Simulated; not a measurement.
**LiAlF4 (built on the sites of a database entry of RbAlF4): following an unstable mode**

Wanted: the energy along a soft mode of LiAlF4 (built on the sites of a database entry of RbAlF4) and the structure at the end.

Program: an electronic-structure code. Level of theory: DFT PBEsol, scalar-relativistic, plane waves, PAW. Results are calculated unless marked as measured.

The structure was built from a prototype and need not be the compound's stable phase.

## (1) The starting structure

It takes space group P4/mmm (No. 123, tetragonal). Conventional cell: a = 3.566 Å, b = 3.566 Å, c = 6.060 Å, α = 90.00°, β = 90.00°, γ = 90.00°. Nearest to Li lie 8 F at 2.81 Å. Nearest to Al lie 6 F at 1.78 to 1.79 Å. F has 2 Al at 1.78 Å nearest. Nearest to F lie 1 Al at 1.79 Å. Farther neighbours and most contacts between anions are not listed.

## (2) The dispersion

The cell comes from relaxations at this level that are not shown. The mesh has a single point along some directions, so zone-edge points there are not solved. Linear response on a 2×2×1 q mesh gives force constants as far as a supercell of that size would, and the tensors from the zone-centre run are typed in so that the long-range dipole term is interpolated apart.

Contents of input.yaml:

```yaml
crystal:
  lattice:
    - [3.5663032145, 0.0, 0.0]
    - [0.0, 3.5663032145, 0.0]
    - [0.0, 0.0, 6.060049296]
  atoms:
    - { symbol: Li, position: [0.5, 0.5, 0.5] }
    - { symbol: Al, position: [0.0, 0.0, 0.0] }
    - { symbol: F, position: [0.5, 0.0, 0.0] }
    - { symbol: F, position: [0.0, 0.5, 0.0] }
    - { symbol: F, position: [0.0, 0.0, 0.2953455764] }
    - { symbol: F, position: [0.0, 0.0, 0.7046544236] }
kpoints:
  mp_grid: { grid: [6, 6, 4] }
hamiltonian:
  xc: pbesol
scf:
  occupations: { method: fixed }
output:
  eigenvalues: true
phonons:
  method: dfpt
  qmesh: [2, 2, 1]
  temperatures: { t_max: 1000, t_step: 50 }
  qpath:
    path:
      - [[0.0, 0.0, 0.0], [0.0, 0.5, 0.0], [0.5, 0.5, 0.0], [0.0, 0.0, 0.0], [0.0, 0.0, 0.5], [0.0, 0.5, 0.5], [0.5, 0.5, 0.5], [0.0, 0.0, 0.5]]
      - [[0.0, 0.5, 0.0], [0.0, 0.5, 0.5]]
      - [[0.5, 0.5, 0.0], [0.5, 0.5, 0.5]]
    npoints: 10
  non_analytic_term:
    high_frequency_dielectric_tensor: [[1.9023, 0.0, 0.0], [0.0, 1.9023, 0.0], [0.0, 0.0, 1.8479]]
    born_effective_charges:
      - { species: Li, tensor: [[1.1816, 0.0, 0.0], [0.0, 1.1816, 0.0], [0.0, 0.0, 1.2351]] }
      - { species: Al, tensor: [[2.9142, 0.0, 0.0], [0.0, 2.9142, 0.0], [0.0, 0.0, 2.5798]] }
      - { species: F, tensor: [[-1.6471, 0.0, 0.0], [0.0, -0.6832, 0.0], [0.0, 0.0, -0.683]] }
      - { species: F, tensor: [[-0.6832, 0.0, 0.0], [0.0, -1.6471, 0.0], [0.0, 0.0, -0.683]] }
      - { species: F, tensor: [[-0.8827, 0.0, 0.0], [0.0, -0.8827, 0.0], [0.0, 0.0, -1.2244]] }
      - { species: F, tensor: [[-0.8827, 0.0, 0.0], [0.0, -0.8827, 0.0], [0.0, 0.0, -1.2244]] }
    source: "zone-centre run at this cell"
```

The run is started by

```console
> dft run input.yaml --threads 8 --pin off --max-ram 14336MiB --backend cpu --events-out ev --progress --plain --runs-dir out
```

Numbers of over 12 decimals in the logs are rounded to 6 here.

The program printed:

```text
Warning: phonons: the dynamical matrix that this run interpolates holds no multipole term above the dipole-dipole one, and a site of this crystal is no centre of inversion, so its interpolated transverse optical and acoustic branches and sound speeds can stay off near Gamma, and the density of states and the thermodynamics with them. What a run solves at a wave vector of phonons.qpoints, Gamma apart, where the deck admits one, is free of this, and under fd what a larger phonons.supercell samples
Engine: dft, aarch64-unknown-linux-gnu
Pseudopotentials: kind: paw
Pseudopotential: Li, paw, valence charge 3, recommended cutoff 420 eV (normal), Li.paw
Pseudopotential: Al, paw, valence charge 3, recommended cutoff 420 eV (normal), Al.paw
Pseudopotential: F, paw, valence charge 7, recommended cutoff 420 eV (normal), F.paw
Functional definition: PBEsol
  exchange = pbesol_x
  correlation = pbesol_c
Crystal: 6 atoms, lattice volume = 77.075 Å³
Basis set: ecut = 420 eV, 1513 PW (Γ), exchange–correlation on 48×48×90 points (8 copies of the dense FFT grid, shifted against one another)
Bands: 23, of which v1, the nominal top of the filled ones, is band 17 counted from 1 (16 counted from 0)
Symmetry: 16 space group operations
k-points: 30 of 144
Non-local potential: Li, projectors of the file, l = 0: 3, l = 1: 2, l = 2: 1
Non-local potential: Al, projectors of the file, l = 0: 2, l = 1: 2, l = 2: 1
Non-local potential: F, projectors of the file, l = 0: 2, l = 1: 2, l = 2: 1
PAW form: soft (Blöchl's): semilocal exchange-correlation on the pseudo side does not see the compensation charge
PAW frozen core: Al, regenerated for the run's functional, and the local potential with it (the file was generated under x = pbe(κ = 0.804, μ = 0.219515), c = pbe(β = 0.066725))
PAW frozen core: F, regenerated for the run's functional, and the local potential with it (the file was generated under x = pbe(κ = 0.804, μ = 0.219515), c = pbe(β = 0.066725))
PAW one-centre angular grid: Li, 110 points (default); XC on 64 Gauss nodes
PAW one-centre angular grid: Al, 110 points (default); XC on 64 Gauss nodes
PAW one-centre angular grid: F, 110 points (default); XC on 64 Gauss nodes
Initial density: superposition of atomic densities (neutral atoms: chi_scale 0, normalization atom), corrected by the library's trained network
Initial wavefunctions: pseudopotential atomic-orbital guess
Functional: x = pbesol(κ = 0.804, μ = 0.123457), c = pbesol(β = 0.046)
SCF iter   1: F=—  HF=-3936.865293 eV  |F-HF|=—  |Δ(HF+E_count)|=         —  Δρ=1.16e-2  dr2=6.15e-2  ethr=1.77e-3  ⟨swp⟩=4.6  Hψ=2946  notcnv=0  defer=103
preconditioner: auto → none  [insulator: Δε(μ)=5.661 eV  Ē_g=17.695 eV  n_scr=16 (ndim 8)  ℏωp=23.9 eV  f_vac=0.238  ε∞_Penn≈2.8]
SCF iter   2: F=—  HF=-3936.848152 eV  |F-HF|=—  |Δ(HF+E_count)|=   1.71e-2  Δρ=4.19e-3  dr2=7.32e-3  ethr=1.81e-4  ⟨swp⟩=2.0  Hψ=1430  notcnv=0  defer=113
SCF iter   3: F=—  HF=-3936.845754 eV  |F-HF|=—  |Δ(HF+E_count)|=   2.40e-3  Δρ=5.25e-4  dr2=1.12e-4  ethr=2.15e-5  ⟨swp⟩=2.0  Hψ=1125  notcnv=0  defer=117
SCF iter   4: F=—  HF=-3936.845759 eV  |F-HF|=—  |Δ(HF+E_count)|=   4.94e-6  Δρ=2.75e-4  dr2=3.62e-5  ethr=3.29e-7  ⟨swp⟩=2.0  Hψ=1215  notcnv=0  defer=118
SCF iter   5: F=—  HF=-3936.845758 eV  |F-HF|=—  |Δ(HF+E_count)|=   6.84e-7  Δρ=5.84e-5  dr2=8.04e-7  ethr=1.06e-7  ⟨swp⟩=2.0  Hψ=1192  notcnv=0  defer=64
SCF iter   6: F=—  HF=-3936.845759 eV  |F-HF|=—  |Δ(HF+E_count)|=   8.56e-7  Δρ=1.04e-5  dr2=3.18e-8  ethr=2.36e-9  ⟨swp⟩=2.0  Hψ=996  notcnv=0  defer=48
SCF iter   7: F=—  HF=-3936.845759 eV  |F-HF|=—  |Δ(HF+E_count)|=   7.47e-8  Δρ=9.46e-7  dr2=3.50e-10  ethr=9.36e-11  ⟨swp⟩=2.0  Hψ=1150  notcnv=0  defer=48
SCF iter   8: F=-3936.845759 eV  HF=-3936.845759 eV  |F-HF|=2.82e-11  |Δ(HF+E_count)|=   1.60e-9  Δρ=1.25e-7  dr2=7.71e-12  ethr=1.00e-12  ⟨swp⟩=10.5  Hψ=4382  notcnv=0
SCF 1 converged in 8 iterations: F = -3936.845759 eV  dr2 = 7.71e-12
  greatest PAW one-centre occupation: 0.999 electrons in one spin orbital (limit 2), on the Li atom at site 0 (counted from 0), in its partial waves of l = 0
NSCF: frozen V_eff on 30 k-points
NSCF: frozen V_eff on 48 k-points
DFPT response loops at q = (0, 0, 0) (fractional): preconditioner auto → none (the input reference at scf.mixing.eps_inf says where Resta's filter doesn't serve); β = 0.50; Broyden in place of MSR1
NSCF: frozen V_eff on 96 k-points
DFPT response loops at q = (0, -0.5, 0) (fractional): mixed as the last ones told, above
NSCF: frozen V_eff on 96 k-points
DFPT response loops at q = (-0.5, -0.5, 0) (fractional): mixed as the last ones told, above
SCF converged after 8 iterations
Free energy (F): -3936.845759 eV
Harris-Foulkes:  -3936.845759 eV  (|F-HF|=2.82e-11)
Internal energy: -3936.845759 eV  (E = F + TS)
E sigma→0 (E₀):  -3936.845759 eV
Fermi energy:    -0.173979 eV
--- Per-component energies (eV) ---
  E_band       = -305.069385
  E_kinetic    = 876.743547
  E_local      = -3083.053845  (includes V_loc(G=0)·N_el)
  E_nonlocal   = 271.418533
  E_hartree    = 1180.201087
  E_xc         = -365.740176
  E_vxc        = -450.119174  (∫ρ·V_xc dr)
  E_paw        = -1250.481868  (= ΣΔE_a)
  E_vpaw       = -280.468931  (= ΣTr[D̂ρ^β])
  E_aug_tail   = 0.008308  (compensation charges beyond the density's cutoff)
  E_ewald      = -1566.130254
  E_core_change = 0.188910  (= ΣΔE_core)
  E_smearing   = -0.000000  (= −TS)
  E_closure    = -0.000000  (closes the sum)
  Σ components = -3936.845759   (vs F -3936.845759, Δ=0.00e0)
--- Band table (eV; the first three rows and the last of 30) ---
  k-point 0: bands = [... 13 lower, -0.7716, -0.7288, -0.7288, -0.5571, 5.6073, 8.8973, 10.6247, 13.3265, ... 2 higher]
  k-point 1: bands = [... 13 lower, -0.9628, -0.8806, -0.5351, -0.5351, 5.9392, 8.1440, 11.1628, 13.4689, ... 2 higher]
  k-point 2: bands = [... 13 lower, -1.0498, -1.0498, -0.4465, -0.4465, 6.5164, 7.3128, 11.5124, 13.4554, ... 2 higher]
  k-point 29: bands = [... 13 lower, -0.8823, -0.6321, -0.5027, -0.5027, 9.5210, 9.6805, 9.6805, 10.4026, ... 2 higher]
--- Phonons (Γ-DFPT): 9 representative perturbations + reference (Σ response iterations 32) ---
  ASR residual: 1.194e-2 → 0.000e0 eV/Å²; symmetrization residual: 2.149e-6 eV/Å²
  ASR residual per site (eV/Å²): 4.45e-5 1.19e-2 6.26e-3 6.26e-3 8.04e-4 8.04e-4
  Γ frequencies (cm⁻¹): -246.99 -246.99 -51.83 0.00 0.00 0.00 162.44 162.44 184.40 184.40 213.16 325.81 325.81 392.81 531.46 614.23 706.41 706.41
--- Phonons (arbitrary-q DFPT): 3 irreducible q on the 2×2×1 mesh ---
  q = [0.0000, 0.0000, 0.0000] (star 1, of the zone-centre solve; hermiticity 1.67e-7, symmetrization 7.42e-14): -246.99 -246.99 -51.83 -0.00 0.00 0.00 162.44 162.44 184.40 184.40 213.16 325.81 325.81 392.81 531.46 614.23 706.41 706.41
  q = [0.0000, -0.5000, 0.0000] (star 2, 15 solved perturbations on 48 of 144 k-point pairs; hermiticity 1.28e-7, symmetrization 2.92e-8): -237.55 -198.06 44.42 60.04 117.11 158.43 183.18 198.95 230.11 254.24 299.63 331.36 333.74 505.43 594.53 612.87 668.93 702.47
  q = [-0.5000, -0.5000, 0.0000] (star 1, 9 solved perturbations in 378 linear systems a pass and spin channel, the states on 48 of 144 k-point pairs; hermiticity 1.01e-7, symmetrization 5.03e-8): -198.34 -198.34 -134.94 -127.56 -127.56 -126.98 255.43 258.49 258.49 320.11 320.11 347.45 475.72 536.62 584.97 584.97 587.62 713.87
  sum rule: each row above includes the acoustic sum rule's correction from the zone centre's row sums; it moved no ω² by more than (10.97 cm⁻¹)²
  mesh force constants: q→R imaginary residual 3.58e-18; ASR residual 1.194e-2 → 0.000e0 eV/Å²; symmetrization residual 2.132e-14 eV/Å²
  interpolated dispersion: 94 rows × 18 modes
  density of states and harmonic sums: on the 18×18×10 q-mesh, interpolated from the force constants of a 2×2×1 supercell (with the dipole–dipole term of supplied tensors)
  largest difference from the sums on the solved wave vectors: F 8.98e-2 eV, S 1.22e-4 and C_V 3.07e-5 eV/K
  zero-point energy: 0.318216 eV/cell   skipped modes (ω ≤ 0): 1216, of them read as no rigid motion or as one in doubt: 1213 (3.637e0 modes/cell left out, lowest -246.99 cm⁻¹)   left out of the sums: 2.02e-1 of the cell's modes: C_V's classical limit lies that fraction below 3 k_B per atom; for a crystal, a wire or a layer, F and S can be off by more, and a phonons.interpolated_qmesh denser along its periods is the remedy for the sampling
```

Wall time 36 s (8 threads of Arm Neoverse V1, shared host); peak memory 0.61 GiB; 4.4 min of CPU time.

A gap read on the k-mesh alone can miss the band edges.

This step gave:

| Item | Value |
| --- | --- |
| gap on the k-mesh | 5.781 eV |
| volume per atom | 12.85 Å³ |
| sum-rule residual before enforcement | 0.01194 eV/Å² |
| point group | 4/mmm |
| highest optical mode at the zone centre (no LO-TO term) | 706.4 cm⁻¹ |
| lowest optical zone-centre mode | -247.0 cm⁻¹ |
| lowest mode on the q mesh (acoustic modes at Γ apart) | -247.0 cm⁻¹ |
| highest frequency at a solved wavevector (no LO-TO term at Γ) | 713.9 cm⁻¹ |

Frequencies (cm⁻¹) solved at each irreducible wavevector; negative means imaginary. Frequencies by wavevector, by row:

| q in reciprocal lattice units | star | mode 1 | mode 2 | mode 3 | mode 4 | mode 16 | mode 17 | mode 18 |
| --- | --- | --- | --- | --- | --- | --- | --- | --- |
| 0 0 0 | 1 | -247 | -247 | -51.8 | 0 | 614.2 | 706.4 | 706.4 |
| 0 -0.5 0 | 2 | -237.6 | -198.1 | 44.4 | 60 | 612.9 | 668.9 | 702.5 |
| -0.5 -0.5 0 | 1 | -198.3 | -198.3 | -134.9 | -127.6 | 585 | 587.6 | 713.9 |

Symmetry leaves 3 wavevectors to solve. The lowest mode among them, the acoustic zeros apart, lies at Γ and is imaginary, 247.0i cm⁻¹, so the energy falls along it.

## (3) The mode frozen in, largest atomic shift 0 Å

The mode followed lies at Γ with frequency 247.0i cm⁻¹ and is 2-fold degenerate, the softest among the wavevectors solved. At small amplitude the distorted cell has space group no. 6 by a symmetry search on the positions. The undistorted cell that holds it gives the zero of energy on the same k mesh.

input.yaml, the sections that differ from step 2:

```yaml
scf:
  occupations: { method: gaussian, width: 0.02 }
output:
  forces: true
  stress: true
  eigenvalues: true
# crystal, kpoints, hamiltonian: as in step 2
# phonons: removed
```

The program printed:

```text
[...]
Crystal: 6 atoms, lattice volume = 77.075 Å³
Basis set: ecut = 420 eV, 1513 PW (Γ), exchange–correlation on 48×48×90 points (8 copies of the dense FFT grid, shifted against one another)
Bands: 23, of which v1, the nominal top of the filled ones, is band 17 counted from 1 (16 counted from 0)
Symmetry: 16 space group operations
[...]
k-points: 30 of 144
[...]
k-point 0: bands = [... 13 lower, -0.7715, -0.7287, -0.7287, -0.5570, 5.6075, 8.8977, 10.6248, 13.3266, ... 1 higher]
  k-point 1: bands = [... 13 lower, -0.9627, -0.8806, -0.5350, -0.5350, 5.9394, 8.1443, 11.1629, 13.4691, ... 1 higher]
  k-point 2: bands = [... 13 lower, -1.0497, -1.0497, -0.4464, -0.4464, 6.5167, 7.3130, 11.5126, 13.4556, ... 1 higher]
  k-point 29: bands = [... 13 lower, -0.8822, -0.6321, -0.5027, -0.5027, 9.5215, 9.6806, 9.6806, 10.4031, ... 1 higher]
[key lines of the parts left out:]
SCF converged after 6 iterations
Free energy (F): -3936.845759 eV
Fermi energy:    2.716802 eV
P = ⅓ Tr σ = 0.0054 GPa (0.054 kbar)
```

Run time: 0.58 s. Hardware: 8 threads; peak memory 0.4 GiB; 3.2 s of CPU time.

This step gave:

| Item | Value |
| --- | --- |
| pressure | 0.005404 GPa |
| energy from the undistorted cell | 0 meV/atom |

At this level the gap is 5.78 eV on the k-mesh of the self-consistent run, which can miss the band edges.

## (4) The mode frozen in, largest atomic shift 0.6 Å

The atoms are moved along the unstable eigenvector, the largest shift by 0.6 Å, with the cell fixed.

input.yaml, the sections that differ from step 3:

```yaml
crystal:
  lattice:
    - [3.5663032145, 0.0, 0.0]
    - [0.0, 3.5663032145, 0.0]
    - [0.0, 0.0, 6.060049296]
  atoms:
    - { symbol: Li, position: [0.3644961438, 0.4002809538, 0.5] }
    - { symbol: Al, position: [0.0044749141, 0.0032931473, 0.0] }
    - { symbol: F, position: [0.5059807299, 0.0017028228, 0.0] }
    - { symbol: F, position: [0.0023138916, 0.5044012968, 0.0] }
    - { symbol: F, position: [0.0174244153, 0.0128228533, 0.2953455764] }
    - { symbol: F, position: [0.0174244153, 0.0128228533, 0.7046544236] }
# kpoints, hamiltonian, scf, output: as in step 3
```

The program printed:

```text
[...]
Crystal: 6 atoms, lattice volume = 77.075 Å³
Basis set: ecut = 420 eV, 1513 PW (Γ), exchange–correlation on 48×48×90 points (8 copies of the dense FFT grid, shifted against one another)
Bands: 23, of which v1, the nominal top of the filled ones, is band 17 counted from 1 (16 counted from 0)
Symmetry: 2 space group operations
[...]
k-points: 60 of 144 (time reversal used)
[...]
k-point 0: bands = [... 13 lower, -0.9346, -0.9017, -0.8505, -0.6646, 5.7143, 9.1984, 10.4774, 12.5632, ... 1 higher]
  k-point 1: bands = [... 13 lower, -1.0879, -1.0158, -0.7247, -0.6642, 6.0417, 8.3334, 11.1441, 12.6422, ... 1 higher]
  k-point 2: bands = [... 13 lower, -1.2410, -1.1586, -0.6573, -0.5807, 6.6068, 7.4757, 11.5743, 12.7246, ... 1 higher]
  k-point 59: bands = [... 13 lower, -0.9986, -0.6820, -0.6400, -0.6011, 8.8490, 9.8829, 10.8634, 11.5655, ... 1 higher]
[key lines of the parts left out:]
SCF converged after 6 iterations
Free energy (F): -3937.134941 eV
Fermi energy:    2.714098 eV
P = ⅓ Tr σ = 0.3080 GPa (3.080 kbar)
```

The job ended after 1.5 s (8 threads; peak memory 0.49 GiB; 10 s of CPU time).

This step gave:

- pressure: 0.3080 GPa
- gap on the k-mesh: 6.000 eV
- energy from the undistorted cell: -48.20 meV/atom

The energy, extrapolated to zero smearing, is -48.20 meV/atom against the undistorted cell.

The run ends at a pressure of 0.31 GPa, with forces up to 0.80 eV/Å.

## (5) Energy along the mode, all amplitudes (two of the runs are shown above)

An imaginary frequency means negative curvature, so the energy should fall and then rise again as anharmonic terms take over.

This step gave:

```
depth at the lowest point sampled  : 48.20 meV/atom
largest atomic shift at that point : 0.6 Å
```

The energy from the parent by largest atomic shift:

```csv
largest atomic shift (Å),energy from the parent (meV/atom)
0.000,0
0.040,-0.228
0.080,-0.913
0.140,-2.79
0.220,-6.87
0.320,-14.4
0.450,-28.0
0.600,-48.2
```

Displacement at unit largest shift by atom:

```csv
atom,x (Å),y (Å),z (Å),size
Li1,-0.805,-0.593,0.000,1.000
Al2,0.027,0.020,0.000,0.034
F3,0.036,0.010,0.000,0.037
F4,0.014,0.026,0.000,0.030
F5,0.104,0.076,0.000,0.129
F6,0.104,0.076,0.000,0.129
```

The lowest of the steps tried is the last one, at 0.6 Å, 48.2 meV/atom below the parent; the bottom of the well need not coincide with a step.

(Part 1 of 3 ends here.)

[Logs are printed without paths, hosts, clocks, repeated set-up lines and the standing remarks that a program may print on its own settings, such as how far it seeks lower states.]

[Hosts, paths, dates, database ids (printed as entryN), source tags and the programs' standing remarks are cut or masked in the printed files.]
